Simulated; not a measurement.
**Vibrations at V_B-H3 in BN (F-43m)**

Aim: the vibrational modes that V_B-H3 brings to BN (F-43m) at charge 0. Model: a cell of 64 host atoms with 1 B taken out and 3 H put in, relaxed beforehand.

Program: an electronic-structure code. Level of theory: plane-wave PAW DFT, r2SCAN; finite-displacement force constants among the atoms nearest to a defect, the others at rest. Results are calculated unless marked as measured.

**1. Starting point**

The cell holds 66 atoms: 31 B, 32 N and 3 H. Its edges and angles: a = 7.219 Å, b = 7.219 Å, c = 7.219 Å, α = 90.0°, β = 90.0°, γ = 90.0°. It derives from BN (space group F-43m). Nearest the centre at fractional (0.500, 0.500, 0.500): H66 at 0.80 Å, H65 at 0.80 Å, H64 at 0.80 Å, N53 at 1.63 Å, N46 at 1.72 Å, N31 at 1.73 Å, N8 at 1.73 Å, B59 at 2.53 Å.

As a file:

```xyz
66
Lattice="7.2195 0.0000 0.0000 0.0000 0.0000 -7.2195 0.0000 7.2195 0.0000" Properties=species:S:1:pos:R:3 pbc="T T T"
B    -0.0050    0.0015    0.0029
B    -0.0094    1.8014   -1.8026
B     1.8004    1.8014    0.0073
B     1.7986   -0.0088   -1.8008
N     0.8945    2.7051   -0.8967
N     0.8825    0.8838   -2.7049
N     2.7028    0.8838   -0.8847
N     2.6208    2.5949   -2.6230
B    -0.0056    3.6071    0.0035
B     0.0054    5.4173   -1.8008
B     1.7987    5.4173   -0.0075
B     1.7904    3.6059   -1.7926
N     0.8997    6.3163   -0.9018
N     0.9074    4.5091   -2.7090
N     2.7068    4.5091   -0.9095
N     2.7068    6.3086   -2.7090
B    -0.0056    0.0021   -3.6110
B    -0.0093    1.8035   -5.4146
B     1.7656    1.7633   -3.6022
B     1.8004    0.0059   -5.4167
N     0.8975    2.7078   -4.5103
N     0.8971    0.9028   -6.3153
N     2.6992    0.9000   -4.5067
N     2.6992    2.7114   -6.3182
B    -0.0043    3.6094   -3.6087
B    -0.0094    5.4156   -5.4167
B     1.7904    5.4256   -3.6122
B     1.7656    3.6159   -5.4548
N     0.8945    6.3214   -4.5131
N     0.8825    4.5132   -6.3343
N     2.6208    4.5952   -4.6233
N     2.7028    6.3334   -6.3344
B     3.6089    0.0021    0.0035
B     3.6001    1.7633   -1.7677
B     5.4125    1.8035    0.0072
B     5.4146    0.0059   -1.8026
N     4.5082    2.7078   -0.8997
N     4.5045    0.8999   -2.7014
N     6.3132    0.9028   -0.8993
N     6.3160    2.7114   -2.7014
B     3.6065    3.6095    0.0022
B     3.6100    5.4255   -1.7926
B     5.4146    5.4156    0.0073
B     5.4527    3.6159   -1.7677
N     4.5109    6.3214   -0.8967
N     4.6212    4.5952   -2.6229
N     6.3322    4.5132   -0.8847
N     6.3322    6.3334   -2.7049
B     3.6065    0.0009   -3.6087
B     3.6247    1.8164   -5.4017
B     5.3996    1.8164   -3.6268
B     5.4125    0.0058   -5.4146
N     4.5510    2.6649   -4.5532
N     4.5077    0.8950   -6.3231
N     6.3210    0.8950   -4.5099
N     6.3210    2.7083   -6.3231
B     3.6001    5.4504   -5.4548
B     5.4527    5.4504   -3.6022
B     5.3996    3.5912   -5.4018
N     4.5082    6.3184   -4.5103
N     4.5046    4.5167   -6.3182
N     6.3160    4.5167   -4.5067
N     6.3132    6.3188   -6.3153
H     3.2827    2.9544   -3.2849
H     3.2830    3.9333   -4.2640
H     4.2620    3.9331   -3.2850
```

The cell's shortest repeat is 7.2 Å.

**2. Vibrational modes, charge 0**

Displacing only the atoms next to the defect is far cheaper than the whole cell and serves for modes that stay there; each atom costs up to six self-consistent solves.

The 7 atoms nearest to the defect's starting centre are displaced in turn, the others stay at rest.

phon.q0/input.yaml

```yaml
crystal:
  lattice:
    - [7.21946078, 0.0, 0.0]
    - [0.0, 0.0, -7.21946078]
    - [0.0, 7.21946078, 0.0]
  atoms:
    - { symbol: B, position: [-0.00069475072, -0.00039799185, 0.00021236819] }
    - { symbol: B, position: [-0.00130421274, 0.24968090721, 0.2495189264] }
    - { symbol: B, position: [0.24938410905, -0.0010075973, 0.24951998116] }
    - { symbol: B, position: [0.24913828601, 0.24943485159, -0.00122247449] }
    - { symbol: "N", position: [0.12390587621, 0.12420362492, 0.37468960898] }
    - { symbol: "N", position: [0.12224455879, 0.37466899082, 0.12241506686] }
    - { symbol: "N", position: [0.37437395366, 0.12254083859, 0.12241583908] }
    - { symbol: "N", position: [0.36302279897, 0.36331825835, 0.35942599162] }
    - { symbol: B, position: [-0.00077796934, -0.00048234879, 0.49963329501] }
    - { symbol: B, position: [0.00074343339, 0.24943583266, 0.75037827778] }
    - { symbol: B, position: [0.249139529, 0.00103806118, 0.75037911686] }
    - { symbol: B, position: [0.24799841509, 0.24829685728, 0.49946292542] }
    - { symbol: "N", position: [0.12461671291, 0.12491251859, 0.8749023888] }
    - { symbol: "N", position: [0.12568590953, 0.37523629852, 0.62457575848] }
    - { symbol: "N", position: [0.37493648519, 0.12598400248, 0.62457706416] }
    - { symbol: "N", position: [0.37493525739, 0.37523338694, 0.87382792436] }
    - { symbol: B, position: [-0.00077851674, 0.50018138394, 0.00029729558] }
    - { symbol: B, position: [-0.00128967668, 0.75000515059, 0.24980855169] }
    - { symbol: B, position: [0.24455612996, 0.49895862203, 0.24424173874] }
    - { symbol: B, position: [0.24938498946, 0.75029392305, 0.00082009458] }
    - { symbol: "N", position: [0.12432238735, 0.62474792043, 0.37506811061] }
    - { symbol: "N", position: [0.12426767529, 0.87476154156, 0.12505116532] }
    - { symbol: "N", position: [0.37387940179, 0.62423836413, 0.12465638169] }
    - { symbol: "N", position: [0.37388166759, 0.8751569072, 0.37557471841] }
    - { symbol: B, position: [-0.00060229129, 0.49985274044, 0.49996077643] }
    - { symbol: B, position: [-0.00130383317, 0.75029502613, 0.7501325217] }
    - { symbol: B, position: [0.24799834508, 0.50034469692, 0.7515178164] }
    - { symbol: B, position: [0.24455777735, 0.75557422701, 0.50085458552] }
    - { symbol: "N", position: [0.12390657852, 0.62512442285, 0.87560840762] }
    - { symbol: "N", position: [0.1222459644, 0.87739902857, 0.62514628083] }
    - { symbol: "N", position: [0.3630200285, 0.64039150264, 0.63650094046] }
    - { symbol: "N", position: [0.37437424078, 0.87739958932, 0.87727289037] }
    - { symbol: B, position: [0.4998857174, -0.00048247657, 0.00029732147] }
    - { symbol: B, position: [0.49866316526, 0.24485176591, 0.24424162512] }
    - { symbol: B, position: [0.74970907019, -0.00099275264, 0.24980843479] }
    - { symbol: B, position: [0.74999769932, 0.24968256223, 0.00081953779] }
    - { symbol: "N", position: [0.62445203908, 0.12461972192, 0.37506906352] }
    - { symbol: "N", position: [0.62394335601, 0.37417652597, 0.12465563315] }
    - { symbol: "N", position: [0.87446335259, 0.12456422199, 0.12505071356] }
    - { symbol: "N", position: [0.87486242687, 0.37418008664, 0.375572783] }
    - { symbol: B, position: [0.49955626651, -0.00030746986, 0.49996135642] }
    - { symbol: B, position: [0.50004230503, 0.24829490879, 0.75151668245] }
    - { symbol: B, position: [0.74999872099, -0.00100594894, 0.75013238081] }
    - { symbol: B, position: [0.75528131905, 0.24485267325, 0.50085331524] }
    - { symbol: "N", position: [0.62482809391, 0.12420533219, 0.87560721169] }
    - { symbol: "N", position: [0.64009692516, 0.36331180119, 0.6365004853] }
    - { symbol: "N", position: [0.87710423116, 0.1225417222, 0.62514644373] }
    - { symbol: "N", position: [0.87710335004, 0.37466944096, 0.87727167719] }
    - { symbol: B, position: [0.49955550478, 0.49985217427, 0.00012282267] }
    - { symbol: B, position: [0.50206753488, 0.74821861143, 0.2515933836] }
    - { symbol: B, position: [0.74792256284, 0.50236861633, 0.25159410394] }
    - { symbol: B, position: [0.74970946756, 0.75000545596, 0.00080774579] }
    - { symbol: "N", position: [0.63038324611, 0.63068069307, 0.36913311982] }
    - { symbol: "N", position: [0.62438457577, 0.87584208323, 0.12397187303] }
    - { symbol: "N", position: [0.87554638755, 0.62468118135, 0.12397216512] }
    - { symbol: "N", position: [0.87554680346, 0.87584349324, 0.37513192351] }
    - { symbol: B, position: [0.49866445757, 0.75557521375, 0.75496386978] }
    - { symbol: B, position: [0.75528132567, 0.49896046017, 0.75496180356] }
    - { symbol: B, position: [0.74792301729, 0.74822102422, 0.49743939541] }
    - { symbol: "N", position: [0.62445053064, 0.62474536576, 0.87519236826] }
    - { symbol: "N", position: [0.62394576937, 0.87516032446, 0.62563534642] }
    - { symbol: "N", position: [0.87486308398, 0.62424339117, 0.62563272994] }
    - { symbol: "N", position: [0.87446398374, 0.87476150449, 0.87525042353] }
    - { symbol: H, position: [0.45470829838, 0.4550121883, 0.40922092626] }
    - { symbol: H, position: [0.45474088143, 0.5906207732, 0.54482030119] }
    - { symbol: H, position: [0.59034709107, 0.45502264985, 0.54479399801] }
  host:
    repeats: [2, 2, 2]
    atoms:
      - { symbol: B, position: [0.0, 0.0, 0.0] }
      - { symbol: B, position: [0.0, 0.5, 0.5] }
      # ... 6 more atoms of the perfect host
basis:
  ecutwfc: 500
  xc_grid: 2
hamiltonian:
  xc: r2scan
kpoints:
  mp_grid: { grid: [1, 1, 1] }
scf:
  occupations: { method: fermi_dirac, width: 0.01 }
  max_iter: 80
output: {}
checkpoint:
  read: "../q0.relax_smeared.run"
  write: "../phon.q0.run"
  compress: false
  write_wavefunctions: false
  write_every: 100000
phonons:
  supercell: [1, 1, 1]
  displaced_sites: [7, 30, 45, 52, 63, 64, 65]
```

On the command line:

```sh
> dft run input.yaml --threads 4 --pin off --max-ram 8478MiB --backend cpu --events-out ev --progress --plain --runs-dir out
```

Numbers of over 12 decimals in the logs are rounded to 6 here.

The log of the run:

```text
[... repeated set-up lines and file paths are left out, and long positions are rounded to six places ...]
Warning: basis.xc_grid 2: finite-displacement phonons take 5 at the least, and a number is run as typed, so the frequencies can be off [figures from the program's tests cut]
Engine: dft, aarch64-unknown-linux-gnu
Pseudopotentials: kind: paw
Pseudopotential: B, paw, valence charge 3, recommended cutoff 500 eV (meta_gga), B.paw
Pseudopotential: N, paw, valence charge 5, recommended cutoff 500 eV (meta_gga), N.paw
Pseudopotential: H, paw, valence charge 1, recommended cutoff 500 eV (meta_gga), H.paw
Functional definition: r2SCAN
  parameter k0 = 0.174
  parameter k1 = 0.065
  parameter a1 = 4.9479
  exchange = r2scan_x(k0 = k0, k1 = k1, a1 = a1)
  correlation = r2scan_c
Crystal: 66 atoms, lattice volume = 376.283 Å³
Basis set: ecut = 500 eV, 9627 PW (Γ), exchange–correlation on 108×108×108 points (8 copies of the dense FFT grid, shifted against one another)
Bands: 194, of which v1, the nominal top of the filled ones, is band 128 counted from 1 (127 counted from 0)
Symmetry: 1 space group operations
k-points: 1
Non-local potential: B, projectors of the file, l = 0: 2, l = 1: 2, l = 2: 1
Non-local potential: N, projectors of the file, l = 0: 2, l = 1: 2, l = 2: 1
Non-local potential: H, projectors of the file, l = 0: 2, l = 1: 1
PAW form: soft (Blöchl's): semilocal exchange-correlation on the pseudo side does not see the compensation charge
PAW frozen core: B, regenerated for the run's functional (the file was generated under x = pbe(κ = 0.804, μ = 0.219515), c = pbe(β = 0.066725))
PAW frozen core: N, regenerated for the run's functional (the file was generated under x = pbe(κ = 0.804, μ = 0.219515), c = pbe(β = 0.066725))
PAW one-centre angular grid: B, 302 points (default); XC on 160 Gauss nodes
PAW one-centre angular grid: N, 302 points (default); XC on 160 Gauss nodes
PAW one-centre angular grid: H, 302 points (default); XC on 160 Gauss nodes
Initial density: read from a saved state, or passed on in memory by an earlier SCF of this step, an earlier step, the calling program or the single point that the run made first
Initial wavefunctions: those read from a saved state, or passed on in memory by an earlier step or the calling program
Functional: x = r2scan, c = r2scan; τ floored in thin density (d = 2e-4 eV/Å³)
iter 1 solved again at ethr=2.52e-12 eV; its pass at ethr=3.10e-3 eV (dr2=6.45e-9 eV) is discarded
SCF iter   1: F=—  HF=-17293.130430 eV  |F-HF|=—  |Δ(HF+E_count)|=         —  Δρ=1.87e-6  dr2=6.41e-9  dr2_τ=4.64e-10  ethr=2.52e-12  ⟨swp⟩=4.0  Hψ=678  notcnv=0
preconditioner: auto → Resta (q_TF=auto, 2.559 Å⁻¹)  ε∞=3.6  [insulator: Δε(μ)=4.787 eV  Ē_g=19.119 eV  σ=0.010 eV  W_gap=1.00  n_scr=92 (ndim 8)  ℏωp=30.6 eV  f_vac=0.000  D(μ)=0.00/eV (n_scr^D=0)  ε∞_Penn≈3.6]
SCF iter   2: F=—  HF=-17293.130430 eV  |F-HF|=—  |Δ(HF+E_count)|=   2.29e-9  Δρ=1.12e-6  dr2=2.42e-9  dr2_τ=1.95e-10  ethr=2.50e-12  ⟨swp⟩=1.0  Hψ=194  notcnv=0
SCF iter   3: F=—  HF=-17293.130430 eV  |F-HF|=—  |Δ(HF+E_count)|=   1.57e-9  Δρ=1.09e-7  dr2=4.86e-11  dr2_τ=1.20e-10  ethr=1.00e-12  ⟨swp⟩=3.0  Hψ=775  notcnv=0
SCF iter   4: F=-17293.130430 eV  HF=-17293.130430 eV  |F-HF|=3.64e-12  |Δ(HF+E_count)|=  1.02e-10  Δρ=3.68e-8  dr2=3.41e-12  dr2_τ=4.36e-12  ethr=1.00e-12  ⟨swp⟩=4.0  Hψ=457  notcnv=0
SCF 1 converged in 4 iterations: F = -17293.130430 eV  dr2 = 3.41e-12
[...]
SCF 2 converged in 2 iterations: F = -17293.130430 eV  dr2 = 9.87e-13
[...]
SCF 3 converged in 7 iterations: F = -17293.130259 eV  dr2 = 3.90e-12
[...]
SCF 4 converged in 4 iterations: F = -17293.130278 eV  dr2 = 1.01e-12
[...]
SCF 5 converged in 7 iterations: F = -17293.130300 eV  dr2 = 3.03e-12
[...]
SCF 6 converged in 4 iterations: F = -17293.130301 eV  dr2 = 8.28e-13
[...]
SCF 7 converged in 7 iterations: F = -17293.130277 eV  dr2 = 3.85e-12
[...]
SCF 8 converged in 4 iterations: F = -17293.130261 eV  dr2 = 9.67e-13
[...]
SCF 9 converged in 7 iterations: F = -17293.130265 eV  dr2 = 3.38e-12
[...]
SCF 10 converged in 4 iterations: F = -17293.130273 eV  dr2 = 9.44e-13
[...]
SCF 11 converged in 7 iterations: F = -17293.130274 eV  dr2 = 3.40e-12
[...]
SCF 12 converged in 4 iterations: F = -17293.130264 eV  dr2 = 9.67e-13
[...]
SCF 13 converged in 7 iterations: F = -17293.130302 eV  dr2 = 3.00e-12
[...]
SCF 14 converged in 4 iterations: F = -17293.130300 eV  dr2 = 8.74e-13
[...]
SCF 40 converged in 4 iterations: F = -17293.130301 eV  dr2 = 8.99e-13
[...]
SCF 41 converged in 7 iterations: F = -17293.130271 eV  dr2 = 3.38e-12
[...]
SCF 42 converged in 4 iterations: F = -17293.130267 eV  dr2 = 9.48e-13
[...]
SCF 43 converged in 7 iterations: F = -17293.130270 eV  dr2 = 3.33e-12
[...]
SCF 44 converged in 4 iterations: F = -17293.130268 eV  dr2 = 9.31e-13
SCF converged after 2 iterations
Free energy (F): -17293.130430 eV
Harris-Foulkes:  -17293.130430 eV  (|F-HF|=7.28e-12)
Internal energy: -17293.130430 eV  (E = F + TS)
E sigma→0 (E₀):  -17293.130430 eV
Fermi energy:    13.641434 eV
--- Per-component energies (eV) ---
  E_band       = 684.190044
  E_kinetic    = 5982.273347
  E_local      = -5716.367588  (includes V_loc(G=0)·N_el)
  E_nonlocal   = 1784.881810
  E_hartree    = 1624.639547
  E_xc         = -2956.627328
  E_vxc        = -4095.448402  (∫ρ·V_xc dr)
  E_paw        = -6628.876308  (= ΣΔE_a)
  E_vpaw       = -744.996909  (= ΣTr[D̂ρ^β])
  E_aug_tail   = -0.000953  (compensation charges beyond the density's cutoff)
  E_vtau       = 224.569643  (kinetic-family band-sum trace: ∫τ·v_τ [+ j·A + Jᵃ·Aᵃ] dr)
  E_ewald      = -11381.535185
  E_core_change = -1.517771  (= ΣΔE_core)
  E_smearing   = -0.000000  (= −TS)
  E_closure    = 0.000000  (closes the sum)
  Σ components = -17293.130430   (vs F -17293.130430, Δ=0.00e0)
--- Forces (eV/Å), atoms counted from 1 ---
  atom   1  B      0.00007508    -0.00041081    -0.00017226
  atom   2  B     -0.00009162    -0.00012607    -0.00078205
  [... 5 atoms left out ...]
  atom   8  N     -0.00368797    -0.00019179     0.00328121
  [... 22 atoms left out ...]
  atom  31  N     -0.00152346     0.00186705     0.00031595
  [... 14 atoms left out ...]
  atom  46  N     -0.00019277     0.00088646     0.00050081
  [... 3 atoms left out ...]
  atom  50  B      0.00181206     0.00077484     0.00051190
  atom  51  B     -0.00048760     0.00044276    -0.00108171
  [... 1 atom left out ...]
  atom  53  N      0.00213437    -0.00202416    -0.00201127
  [... 5 atoms left out ...]
  atom  59  B     -0.00022900    -0.00014083     0.00029322
  [... 4 atoms left out ...]
  atom  64  H      0.00173892    -0.00001506    -0.00159198
  atom  65  H      0.00032714    -0.00165803     0.00011559
  atom  66  H     -0.00048319    -0.00098924    -0.00060983
  max |Σ_I F_I| component: 5.96e-3 eV/Å
--- Band table (eV) ---
  k-point 0: bands = ["-10.4537", "-8.5584", "-8.5457", "-8.5457", [... 186 left out ...] "24.3965", "24.5622", "24.6434", "24.7574"]
--- Phonons: 42 displaced members + reference (amplitude 0.0025 Å, Σ member SCF iterations 228) ---
  symmetry images taken by strict's conditions (phonons.symmetry_images: auto; settled by no image being taken that strict refuses)
  force constants formed among 7 of 66 sites (N 7, N 30, N 45, N 52, H 63, H 64, H 65); the other 59 at rest. The modes move the named sites alone.
  the frequencies, the zero-point energy and the sums are of the block with the acoustic sum rule laid on its rows. Row sums over every site: 4.7e-2 eV/Å² at the most
  transpose residual: 2.0e-4 eV/Å²
  largest component of a force at the reference: 3.7e-3 eV/Å on a named site, 2.5e-3 eV/Å on a site at rest
  frequencies among the named sites at Γ of the cell (cm⁻¹): 621.20 621.35 689.10 757.35 757.36 769.18 773.09 847.95 847.96 848.36 867.47 867.50 1045.41 1057.32 1057.51 1425.72 1441.44 1441.49 3457.80 3458.41 3656.95
  unstable modes among the named sites: 0
  frequencies as built, with no sum rule (cm⁻¹): 621.08 621.12 689.27 757.51 757.58 768.93 773.01 847.83 847.88 848.82 867.71 867.75 1045.06 1057.21 1057.38 1425.52 1441.15 1441.19 3457.42 3458.04 3656.58
  zero-point energy: 1.692998 eV/cell   skipped modes (ω ≤ 0): 0
  not written: the harmonic force-constant file, the file of eigenvectors (these modes' are written with the force constants), the density of states and the dispersion, which are of every site
```

It took 2.5 min on 4 threads of Arm Neoverse V1, shared host; peak memory 0.71 GiB; 9.5 min of CPU time.

Reading the cycles: dr2 is the Hartree energy of the density residual (eV), the measure of convergence; HF is the Harris–Foulkes estimate of the energy, which meets the free energy F at convergence.

Frequencies (cm⁻¹): 621, 621, 689, 757, 757, 769, 773, 848, 848, 848, 867, 868, 1045, 1057, 1058, 1426, 1441, 1441, 3458, 3458, 3657.

The highest modes, neighbours within 0.3 cm⁻¹ together, with the atoms that hold the largest share of the mass-weighted motion:

```csv
mode (cm⁻¹),modes,mostly on,share
3657,1,3 H atoms,0.95
3458,1,3 H atoms,0.93
3458,1,2 H atoms,0.92
1441,2,3 H atoms,0.96
1426,1,3 H atoms,0.89
1057,2,4 N atoms,0.50
1045,1,3 H atoms,0.77
867,2,N53,0.86
848,1,3 N atoms,0.98
```

Displacements in the mode at 3657 cm⁻¹, the longest set to 1:

```csv
atom,x,y,z
H64,0.62,0.47,-0.62
H65,0.62,-0.62,0.47
H66,-0.47,-0.62,-0.62
N8,-0.04,-0.02,0.04
N31,-0.04,0.04,-0.02
N46,0.02,0.04,0.04
```

The same force constants with one atom's mass changed (harmonic; one of equivalent atoms and modes; a selection: the three modes with most weight on each atom were tried, and rows pass where the shift fits the atom's share).

```csv
atom,mass (u),new mass (u),mode (cm⁻¹),with the new mass (cm⁻¹),old over new
H64,1.008,2.014,1441,1263,1.141
```

**3. Results**

```yaml
atoms_displaced: 7
highest_modes: 3657, 3458, 3458, 1441 (2 modes) cm⁻¹
highest_mode_lies_on: 3 H atoms, share 0.95
```

The highest mode among the displaced atoms lies at 3657 cm⁻¹, with a share of 0.95 on 3 H atoms. More than 3 % above the host's highest zone-centre mode (1274 cm⁻¹, from a linear-response run of the host's unit cell, which may be at another functional or a lower cutoff, so it is good to some per cent) lie 3657 cm⁻¹ (3 H atoms), 3458 cm⁻¹ (3 H atoms), 3458 cm⁻¹ (2 H atoms), 1441 cm⁻¹ (2 modes, 3 H atoms), 1426 cm⁻¹ (3 H atoms). A mode above the host's spectrum can't spread into the crystal, and holding atoms can only lower the highest mode, so that one is local unless the host has higher modes off the zone centre. In the relaxed cell the nearest neighbours of H64 are N8 at 1.00 Å, H65 at 1.38 Å and H66 at 1.38 Å. The highest mode is shared by several hydrogen atoms, so no shift for one replaced atom is given for it. Limits: harmonic modes at zero temperature, the far atoms held, one cell of 66 atoms sampled at the zone centre, and r2SCAN's own bond lengths, which move frequencies by a few per cent. The run warns that the grid of the exchange–correlation energy is coarse for finite displacements.

[Logs are printed without paths, hosts, clocks, repeated set-up lines and the standing remarks that a program may print on its own settings, such as how far it seeks lower states.]

[Hosts, paths, dates, database ids (printed as entryN), source tags and the programs' standing remarks are cut or masked in the printed files.]

[For some hosts the program warned that the k-mesh of the response run may be too coarse for force constants and the static dielectric constant; such warnings are not shown here.]
